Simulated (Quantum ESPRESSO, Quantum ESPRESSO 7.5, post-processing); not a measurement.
**1T-TiTe2, layer by layer**

What does each added layer of 1T-TiTe2 bring in screening, and what does it do to the gap?

Main program and level: Quantum ESPRESSO 7.5; plane-wave DFT, PBE, GBRV ultrasoft pseudopotentials (geometry by pw.x at PBE-D3(BJ), GBRV ultrasoft).

Most raw output is cut from this account.

**1. Starting point**

The cell holds 3 atoms: 2 Te and 1 Ti. Cell: a = 3.750 Å, b = 3.750 Å, c = 20.676 Å, α = 90.0°, β = 90.0°, γ = 120.0°. It derives from TiTe2. Vacuum lies along c.

**2. Variable-cell relaxation, 1 layer**

Cell and atoms are relaxed with a D3(BJ) correction; only the in-plane cell moves (cell_dofree = 2Dxy), and the cutoff is raised for the stress.

Contents of n1.relax.in:

```
&control
  prefix = 'n1.relax'
  outdir = './out'
  pseudo_dir = './pseudo'
  nstep = 50
  forc_conv_thr = 0.0004
  calculation = 'vc-relax'
  etot_conv_thr = 1e-06
/
&system
  ibrav = 0
  nat = 3
  ntyp = 2
  ecutwfc = 50
  ecutrho = 250
  vdw_corr = 'grimme-d3'
  dftd3_version = 4
  occupations = 'smearing'
  smearing = 'fd'
  degauss = 0.004
/
&electrons
  conv_thr = 1e-09
  mixing_beta = 0.4
  electron_maxstep = 120
  mixing_mode = 'plain'
/
&ions
/
&cell
  cell_dofree = '2Dxy'
  press_conv_thr = 0.3
/
ATOMIC_SPECIES
  Te  127.6000  te_pbe_v1.uspp.F.UPF
  Ti  47.8670  ti_pbe_v1.4.uspp.F.UPF
CELL_PARAMETERS angstrom
  3.75000000000000 0.00000000000000 0.00000000000000
  -1.87500000000000 3.24759526419164 0.00000000000000
  0.00000000000000 0.00000000000000 20.67592165313680
ATOMIC_POSITIONS crystal
  Te  0.666666666667 0.333333333333 0.411106220201
  Ti  0.000000000000 0.000000000000 0.500000000000
  Te  0.333333333333 0.666666666667 0.588893779799
K_POINTS automatic
  12 12 1 0 0 0
```

The run is started by

```
> OMP_NUM_THREADS=1 mpirun -n 4 pw.x -nk 4 -in n1.relax.in > n1.relax.out
```

Wall time 4.1 min (4 MPI ranks of Arm Neoverse V1, shared host); peak memory 0.81 GiB; 16 min of CPU time.

Relaxation path:

```csv
step,energy less that of the first step (eV),largest force (eV/Å),volume (Å³)
1,0.0000,0.8489,251.80
2,-0.0357,0.6953,250.66
3,-0.0671,0.5166,249.38
4,-0.0973,0.2286,247.37
5,-0.1054,0.0449,245.50
6,-0.1055,0.0251,245.52
7,-0.1057,0.0084,245.38
8,-0.1060,0.0082,244.98
9,-0.1063,0.0176,244.38
10,-0.1066,0.0168,243.48
11,-0.1066,0.0075,243.23
12,-0.1066,0.0011,243.21
13,-0.1066,0.0010,243.21
```

| cell as run | before | after | change |
| --- | --- | --- | --- |
| a (Å) | 3.750 | 3.685 | -1.7 % |
| b (Å) | 3.750 | 3.685 | -1.7 % |

The atoms that moved most (Å, along periodic axes as changes of fractional coordinates times the final cell, across vacuum about the mean position):

```
atom     dx     dy      dz  length
 Te1  0.000  0.000   0.078   0.078
 Te3  0.000  0.000  -0.078   0.078
```

The relaxed structure:

```xyz
3
Lattice="3.6854 0.0000 0.0000 -1.8427 3.1917 0.0000 0.0000 0.0000 20.6759" Properties=species:S:1:pos:R:3
Te    1.8427    1.0639    8.5778
Ti    0.0000    0.0000   10.3380
Te    0.0000    2.1278   12.0981
```

 The last row is no step: it is a fresh SCF in the final cell with a new plane-wave basis, +0 meV from the row before.

Numbers from this step:

| Quantity | Value |
| --- | --- |
| free energy | -2346.6937 eV |
| energy at zero smearing | -2346.6875 eV |
| Fermi energy | -0.5693 eV |

**3. Ground state, 1 layer: no field**

The zero-field run is the reference. tefield and dipfield are on already, so that all runs share k-points and boundary.

Level of this step: plane-wave DFT, PBE, GBRV ultrasoft pseudopotentials (Quantum ESPRESSO 7.5).

Contents of n1.f0.in:

```
&control
  prefix = 'n1.f0'
  outdir = './out'
  pseudo_dir = './pseudo'
  calculation = 'scf'
  tprnfor = .true.
  tefield = .true.
  dipfield = .true.
/
&system
  ibrav = 0
  nat = 3
  ntyp = 2
  ecutwfc = 40
  ecutrho = 200
  occupations = 'smearing'
  smearing = 'fd'
  degauss = 0.004
  edir = 3
  emaxpos = 0.97
  eopreg = 0.04
  eamp = 0.0
  nbnd = 16
/
&electrons
  conv_thr = 1e-09
  mixing_beta = 0.4
  electron_maxstep = 120
  mixing_mode = 'plain'
/
ATOMIC_SPECIES
  Te  127.6000  te_pbe_v1.uspp.F.UPF
  Ti  47.8670  ti_pbe_v1.4.uspp.F.UPF
CELL_PARAMETERS angstrom
  3.68543911000000 0.00000000000000 0.00000000000000
  -1.84271955500000 3.19168389300000 0.00000000000000
  0.00000000000000 0.00000000000000 20.67592165300000
ATOMIC_POSITIONS crystal
  Te  0.666666666700 0.333333333300 0.414867980000
  Ti  0.000000000000 0.000000000000 0.500000000000
  Te  0.333333333300 0.666666666700 0.585132020000
K_POINTS automatic
  12 12 1 0 0 0
```

The run is started by

```
> OMP_NUM_THREADS=1 mpirun -n 4 pw.x -nk 4 -in n1.f0.in > n1.f0.out
```

Run time: 68 s. Hardware: 4 MPI ranks; peak memory 0.75 GiB; 4.5 min of CPU time.

This step gave:

* free energy: -2345.6299 eV
* energy at zero smearing: -2345.6237 eV
* Fermi energy: -0.5711 eV
* dipole along the normal: -2.08e-5 e·Å
* valence top, on the run's zero: -0.07311 eV
* conduction bottom, on the run's zero: -0.7506 eV

By band count these two levels touch or overlap: there is no gap, and they are no band edges.

The run needed 19 iterations to bring the estimated error under 1e-09 Ry; the largest force on any atom, held or free, is 0.12 eV/Å.

**4. Electrostatic potential, 1 layer**

The vacuum level is read from the electrostatic potential (plot_num = 11), averaged over planes.

Contents of n1.f0.pot.in:

```
&inputpp
  prefix = 'n1.f0'
  outdir = './out'
  filplot = 'n1.f0.pot.dat'
  plot_num = 11
/
```

The run is started by

```
> OMP_NUM_THREADS=1 mpirun -n 4 pp.x -in n1.f0.pot.in > n1.f0.pot.out
```

The job ended after 0.97 s (4 MPI ranks; peak memory 0.1 GiB).

Numbers from this step:

```
work function of the upper face                                       : 4.765 eV
slope of the potential above                                          : 7.89e-5 eV/Å
upper vacuum line continued to the top atoms, over the Fermi level    : 4.765 eV
work function of the lower face                                       : 4.765 eV
slope of the potential below                                          : -5.99e-5 eV/Å
lower vacuum line continued to the bottom atoms, over the Fermi level : 4.764 eV
```

Electrostatic potential energy of an electron, with the sawtooth; zero at the Fermi level. The potential energy, planar mean by z:

```csv
z (Å),"potential energy, planar mean (eV)"
0,4.76
1,4.76
2,4.76
3,4.76
4,4.76
5,4.76
6,4.72
7,4.04
8,7.53
9,11.7
10,-8.91
11,-4.44
12,19.7
13,1.29
14,4.48
15,4.75
16,4.76
17,4.76
18,4.77
19,4.77
20,4.76
```

**5. SCF with pw.x, 1 layer: field 0.1 V/Å**

eamp is the field in Hartree atomic units (1 a.u. = 51.42 V/Å). With dipfield on, it is the field in the vacuum beside an isolated sheet. The run starts from the density of the one before.

n1.f1.in is the input of step 3 with these lines changed:

```diff
@@ -1,3 +1,3 @@
 &control
-  prefix = 'n1.f0'
+  prefix = 'n1.f1'
   outdir = './out'
@@ -21,3 +21,3 @@
   eopreg = 0.04
-  eamp = 0.0
+  eamp = 0.00194469
   nbnd = 16
@@ -29,2 +29,3 @@
   mixing_mode = 'plain'
+  startingpot = 'file'
 /
```

The run is started by

```
> cp -r out/n1.f0.save out/n1.f1.save
> OMP_NUM_THREADS=1 mpirun -n 4 pw.x -nk 4 -in n1.f1.in > n1.f1.out
```

Wall time 42 s (4 MPI ranks); peak memory 0.55 GiB; 2.8 min of CPU time.

This step gave:

| Property | Result |
| --- | --- |
| free energy | -2345.6319 eV |
| energy at zero smearing | -2345.6258 eV |
| Fermi energy | -0.5572 eV |
| dipole along the normal | 0.04033 e·Å |
| valence top, on the run's zero | -0.05923 eV |
| conduction bottom, on the run's zero | -0.7367 eV |

By band count these two levels touch or overlap: there is no gap, and they are no band edges.

**6. SCF with pw.x, 1 layer: field −0.1 V/Å**

The field is reversed. With a mirror plane this checks symmetry and convergence alone; for a polar sheet it tests linearity.

n1.f2.in is the input of step 5 with these lines changed:

```diff
@@ -1,3 +1,3 @@
 &control
-  prefix = 'n1.f1'
+  prefix = 'n1.f2'
   outdir = './out'
@@ -21,3 +21,3 @@
   eopreg = 0.04
-  eamp = 0.00194469
+  eamp = -0.00194469
   nbnd = 16
```

The run is started by

```
> cp -r out/n1.f0.save out/n1.f2.save
> OMP_NUM_THREADS=1 mpirun -n 4 pw.x -nk 4 -in n1.f2.in > n1.f2.out
```

The job ended after 42 s (4 MPI ranks; peak memory 0.55 GiB; 2.8 min of CPU time).

Read from the output:

- Fermi energy: -0.5862 eV
- dipole along the normal: -0.04035 e·Å
- valence top, on the run's zero: -0.08816 eV
- conduction bottom, on the run's zero: -0.7656 eV

By band count these two levels touch or overlap: there is no gap, and they are no band edges.

**7. Potential by pp.x, 1 layer**

Contents of n1.f1.pot.in:

```
&inputpp
  prefix = 'n1.f1'
  outdir = './out'
  filplot = 'n1.f1.pot.dat'
  plot_num = 11
/
```

The run is started by

```
> OMP_NUM_THREADS=1 mpirun -n 4 pp.x -in n1.f1.pot.in > n1.f1.pot.out
```

It took 0.98 s on 4 MPI ranks; peak memory 0.1 GiB.

Read from the output:

* slope of the potential above: 0.1001 eV/Å
* upper vacuum line continued to the top atoms, over the Fermi level: 4.631 eV
* slope of the potential below: 0.09993 eV/Å
* lower vacuum line continued to the bottom atoms, over the Fermi level: 4.899 eV

The slope in the vacuum is 0.100 eV/Å for an applied 0.10 V/Å, as it should be.

**8. Bands along a path, 1 layer: no field**

The density is frozen and the levels are solved along a path.

n1.f0.bands.in is the input of step 6 with these lines changed:

```diff
@@ -1,7 +1,6 @@
 &control
-  prefix = 'n1.f2'
+  prefix = 'n1.f0.bands'
   outdir = './out'
   pseudo_dir = './pseudo'
-  calculation = 'scf'
-  tprnfor = .true.
+  calculation = 'bands'
   tefield = .true.
@@ -21,3 +20,3 @@
   eopreg = 0.04
-  eamp = -0.00194469
+  eamp = 0.0
   nbnd = 16
@@ -25,7 +24,6 @@
 &electrons
-  conv_thr = 1e-09
+  conv_thr = 1e-07
   mixing_beta = 0.4
   electron_maxstep = 120
-  mixing_mode = 'plain'
-  startingpot = 'file'
+  mixing_mode = 'local-TF'
 /
@@ -42,3 +40,7 @@
   Te  0.333333333300 0.666666666700 0.585132020000
-K_POINTS automatic
-  12 12 1 0 0 0
+K_POINTS crystal_b
+4
+  0.0000000000 0.0000000000 0.0000000000 12
+  0.5000000000 0.0000000000 0.0000000000 12
+  0.3333333333 0.3333333333 0.0000000000 12
+  0.0000000000 0.0000000000 0.0000000000 1
```

The run is started by

```
> cp -r out/n1.f0.save out/n1.f0.bands.save
> cp out/n1.f0.xml out/n1.f0.bands.xml
> OMP_NUM_THREADS=1 mpirun -n 4 pw.x -nk 4 -in n1.f0.bands.in > n1.f0.bands.out
```

The job ended after 15 s (4 MPI ranks; peak memory 0.31 GiB; 62 s of CPU time).

Numbers from this step:

| Quantity | Value |
| --- | --- |
| dipole along the normal | -2.08e-5 e·Å |
| valence top, on the run's zero | -0.07348 eV |
| conduction bottom, on the run's zero | -0.7509 eV |

Band numbers count within the set of bands kept for display. The electronic bands at the labelled points (eV, zero at the Fermi level; # counts the bands kept):

| point | #3 | #4 | #5 | #6 | #7 | #8 | #9 | #10 |
| --- | --- | --- | --- | --- | --- | --- | --- | --- |
| Γ | -1.36 | -1.36 | 0.45 | 0.50 | 0.50 | 1.34 | 1.34 | 3.51 |
| halfway | -2.41 | -1.40 | -1.15 | -0.36 | 0.16 | 1.37 | 1.55 | 2.29 |
| M | -2.39 | -1.84 | -1.71 | -0.53 | -0.18 | 1.34 | 1.67 | 3.04 |
| halfway | -2.50 | -2.24 | -1.95 | -1.89 | 0.64 | 1.40 | 1.55 | 2.31 |
| K | -3.75 | -2.86 | -2.00 | -2.00 | 1.23 | 1.27 | 1.27 | 2.51 |
| halfway | -2.69 | -1.60 | -1.55 | -0.97 | 0.59 | 1.16 | 1.56 | 2.21 |
| Γ | -1.36 | -1.36 | 0.45 | 0.50 | 0.50 | 1.34 | 1.34 | 3.51 |

By band count these two levels touch or overlap: there is no gap, and they are no band edges.

**9. Polarisability from the dipole between 0 and 0.1 V/A, 1 layer**

Numbers from this step:

- change of slope in the vacuum: 0.09999 eV/Å
- polarisability a cell: 5.811 Å³
- sheet polarisability 4πα/A: 6.208 Å

Change of the potential energy, second field less first against z:

z (Å), change of the potential energy, second field less first (eV) and a bar from the least value:
```
      0.0     -0.361 #######
      0.5     -0.673 
      1.0     -0.623 #
      1.5     -0.573 ##
      2.0     -0.523 ###
      2.5     -0.473 #####
      3.0     -0.423 ######
      3.5     -0.373 #######
      4.0     -0.323 ########
      4.5     -0.273 #########
      5.0     -0.223 ##########
      5.5     -0.174 ###########
      6.0     -0.126 ############
      6.5     -0.081 #############
      7.0     -0.044 ##############
      7.5     -0.019 ###############
      8.0     -0.009 ###############
      8.5     -0.004 ###############
      9.0     -0.003 ###############
      9.5     -0.003 ###############
     10.0     -0.002 ###############
     10.5      0.001 ###############
     11.0      0.003 ###############
     11.5      0.002 ###############
     12.0      0.003 ###############
     12.5      0.006 ###############
     13.0      0.014 ################
     13.5      0.033 ################
     14.0      0.067 #################
     14.5      0.110 ##################
     15.0      0.158 ###################
     15.5      0.207 ####################
     16.0      0.257 #####################
     16.5      0.306 ######################
     17.0      0.356 #######################
     17.5      0.406 #########################
     18.0      0.456 ##########################
     18.5      0.506 ###########################
     19.0      0.556 ############################
     19.5      0.606 #############################
     20.0      0.647 ##############################
     20.5     -0.071 ##############
```

**10. Variable-cell relaxation, 2 layers**

Level of this step: plane-wave DFT, PBE-D3(BJ), GBRV ultrasoft pseudopotentials (Quantum ESPRESSO 7.5).

System of this step: 1T-TiTe2, 2 layers, AA stacking. The cell holds 6 atoms: 4 Te and 2 Ti. Its edges and angles: a = 3.750 Å, b = 3.750 Å, c = 27.652 Å, α = 90.0°, β = 90.0°, γ = 120.0°. It derives from TiTe2. Vacuum lies along c.

Contents of n2.relax.in:

```
&control
  prefix = 'n2.relax'
  outdir = './out'
  pseudo_dir = './pseudo'
  nstep = 50
  forc_conv_thr = 0.0004
  calculation = 'vc-relax'
  etot_conv_thr = 1e-06
/
&system
  ibrav = 0
  nat = 6
  ntyp = 2
  ecutwfc = 50
  ecutrho = 250
  vdw_corr = 'grimme-d3'
  dftd3_version = 4
  occupations = 'smearing'
  smearing = 'fd'
  degauss = 0.004
/
&electrons
  conv_thr = 1e-09
  mixing_beta = 0.4
  electron_maxstep = 120
  mixing_mode = 'plain'
/
&ions
/
&cell
  cell_dofree = '2Dxy'
  press_conv_thr = 0.3
/
ATOMIC_SPECIES
  Te  127.6000  te_pbe_v1.uspp.F.UPF
  Ti  47.8670  ti_pbe_v1.4.uspp.F.UPF
CELL_PARAMETERS angstrom
  3.75000000000000 0.00000000000000 0.00000000000000
  -1.87500000000000 3.24759526419164 0.00000000000000
  0.00000000000000 0.00000000000000 27.65184330627361
ATOMIC_POSITIONS crystal
  Te  0.666666666667 0.333333333333 0.307393612276
  Ti  0.000000000000 0.000000000000 0.373861543770
  Te  0.333333333333 0.666666666667 0.440329475264
  Te  0.666666666667 0.333333333333 0.559670524736
  Ti  0.000000000000 0.000000000000 0.626138456230
  Te  0.333333333333 0.666666666667 0.692606387724
K_POINTS automatic
  12 12 1 0 0 0
```

The run is started by

```
> OMP_NUM_THREADS=1 mpirun -n 4 pw.x -nk 4 -in n2.relax.in > n2.relax.out
```

Run time: 28 min. Hardware: 4 MPI ranks; peak memory 1.1 GiB; 1.9 h of CPU time.

Relaxation path (22 of 25):

```
step  energy less that of the first step (eV)  largest force (eV/Å)  volume (Å³)
   1                                   0.0000                0.8288       336.76
   2                                  -0.0768                0.6761       334.45
   3                                  -0.1410                0.5017       331.92
   4                                  -0.1976                0.2264       328.14
   6                                  -0.2093                0.0875       325.38
   7                                  -0.2099                0.0751       325.30
   8                                  -0.2109                0.0612       325.11
   9                                  -0.2124                0.0673       324.77
  10                                  -0.2146                0.0775       324.23
  11                                  -0.2174                0.0884       323.40
  12                                  -0.2210                0.0984       322.16
  14                                  -0.2264                0.0998       319.14
  15                                  -0.2287                0.1073       318.48
  16                                  -0.2322                0.1111       318.27
  17                                  -0.2382                0.1103       318.64
  18                                  -0.2461                0.1401       320.30
  19                                  -0.2519                0.1795       323.09
  20                                  -0.2554                0.1375       325.47
  22                                  -0.2577                0.0112       326.99
  23                                  -0.2577                0.0016       326.80
  24                                  -0.2577                0.0010       326.74
  25                                  -0.2576                0.0009       326.74
```

```
cell as run  before  after  change
      a (Å)   3.750  3.694  -1.5 %
      b (Å)   3.750  3.694  -1.5 %
```

The atoms that moved most (Å, along periodic axes as changes of fractional coordinates times the final cell, across vacuum about the mean position):

| atom | dx | dy | dz | length |
| --- | --- | --- | --- | --- |
| Te1 | 0.000 | 0.000 | 0.334 | 0.334 |
| Te6 | 0.000 | 0.000 | -0.334 | 0.334 |
| Ti5 | 0.000 | 0.000 | -0.261 | 0.261 |
| Ti2 | 0.000 | 0.000 | 0.261 | 0.261 |
| Te4 | 0.000 | 0.000 | -0.157 | 0.157 |
| Te3 | 0.000 | 0.000 | 0.157 | 0.157 |

The relaxed structure:

```xyz
6
Lattice="3.6938 0.0000 0.0000 -1.8469 3.1989 0.0000 0.0000 0.0000 27.6518" Properties=species:S:1:pos:R:3
Te    1.8469    1.0663    8.8345
Ti    0.0000    0.0000   10.5990
Te    0.0000    2.1326   12.3327
Te    1.8469    1.0663   15.3192
Ti    0.0000    0.0000   17.0529
Te    0.0000    2.1326   18.8174
```

 The last row is no step: it is a fresh SCF in the final cell with a new plane-wave basis, +0 meV from the row before.

Read from the output:

* free energy: -4693.7632 eV
* energy at zero smearing: -4693.7514 eV
* Fermi energy: 1.462 eV

**11. SCF with pw.x, 2 layers: no field**

Level of this step: plane-wave DFT, PBE, GBRV ultrasoft pseudopotentials (Quantum ESPRESSO 7.5).

Contents of n2.f0.in:

```
&control
  prefix = 'n2.f0'
  outdir = './out'
  pseudo_dir = './pseudo'
  calculation = 'scf'
  tprnfor = .true.
  tefield = .true.
  dipfield = .true.
/
&system
  ibrav = 0
  nat = 6
  ntyp = 2
  ecutwfc = 40
  ecutrho = 200
  occupations = 'smearing'
  smearing = 'fd'
  degauss = 0.004
  edir = 3
  emaxpos = 0.97
  eopreg = 0.04
  eamp = 0.0
  nbnd = 28
/
&electrons
  conv_thr = 1e-09
  mixing_beta = 0.4
  electron_maxstep = 120
  mixing_mode = 'plain'
/
ATOMIC_SPECIES
  Te  127.6000  te_pbe_v1.uspp.F.UPF
  Ti  47.8670  ti_pbe_v1.4.uspp.F.UPF
CELL_PARAMETERS angstrom
  3.69377823100000 0.00000000000000 0.00000000000000
  -1.84688911500000 3.19890578400000 0.00000000000000
  0.00000000000000 0.00000000000000 27.65184330600000
ATOMIC_POSITIONS crystal
  Te  0.666666666700 0.333333333300 0.319489830200
  Ti  0.000000000000 0.000000000000 0.383300789600
  Te  0.333333333300 0.666666666700 0.445998780700
  Te  0.666666666700 0.333333333300 0.554001219300
  Ti  0.000000000000 0.000000000000 0.616699210400
  Te  0.333333333300 0.666666666700 0.680510169800
K_POINTS automatic
  12 12 1 0 0 0
```

The run is started by

```
> OMP_NUM_THREADS=1 mpirun -n 4 pw.x -nk 4 -in n2.f0.in > n2.f0.out
```

The job ended after 5.6 min (4 MPI ranks; peak memory 0.95 GiB; 22 min of CPU time).

Read from the output:

```
free energy                          : -4691.2497 eV
energy at zero smearing              : -4691.2380 eV
Fermi energy                         : 1.461 eV
dipole along the normal              : 0 e·Å
valence top, on the run's zero       : 1.947 eV
conduction bottom, on the run's zero : 1.206 eV
```

By band count these two levels touch or overlap: there is no gap, and they are no band edges.

**12. Electrostatic potential, 2 layers**

Contents of n2.f0.pot.in:

```
&inputpp
  prefix = 'n2.f0'
  outdir = './out'
  filplot = 'n2.f0.pot.dat'
  plot_num = 11
/
```

The run is started by

```
> OMP_NUM_THREADS=1 mpirun -n 4 pp.x -in n2.f0.pot.in > n2.f0.pot.out
```

Elapsed: 1.1 s, on 4 MPI ranks; peak memory 0.12 GiB; 4 s of CPU time.

Numbers from this step:

```
work function of the upper face                                       : 4.821 eV
slope of the potential above                                          : 7.87e-5 eV/Å
upper vacuum line continued to the top atoms, over the Fermi level    : 4.820 eV
work function of the lower face                                       : 4.821 eV
slope of the potential below                                          : -5.96e-5 eV/Å
lower vacuum line continued to the bottom atoms, over the Fermi level : 4.821 eV
```

[end of part 1 of 2]

[Logs are printed without paths, hosts, clocks, repeated set-up lines and the standing remarks that a program may print on its own settings, such as how far it seeks lower states.]

[Hosts, paths, dates, database ids (printed as entryN), source tags and the programs' standing remarks are cut or masked in the printed files.]

[Maps of the electrostatic potential energy from the unnamed code leave out the sawtooth potential of an applied field or a dipole correction, so their vacuum need not be flat; planar profiles and work functions include it.]
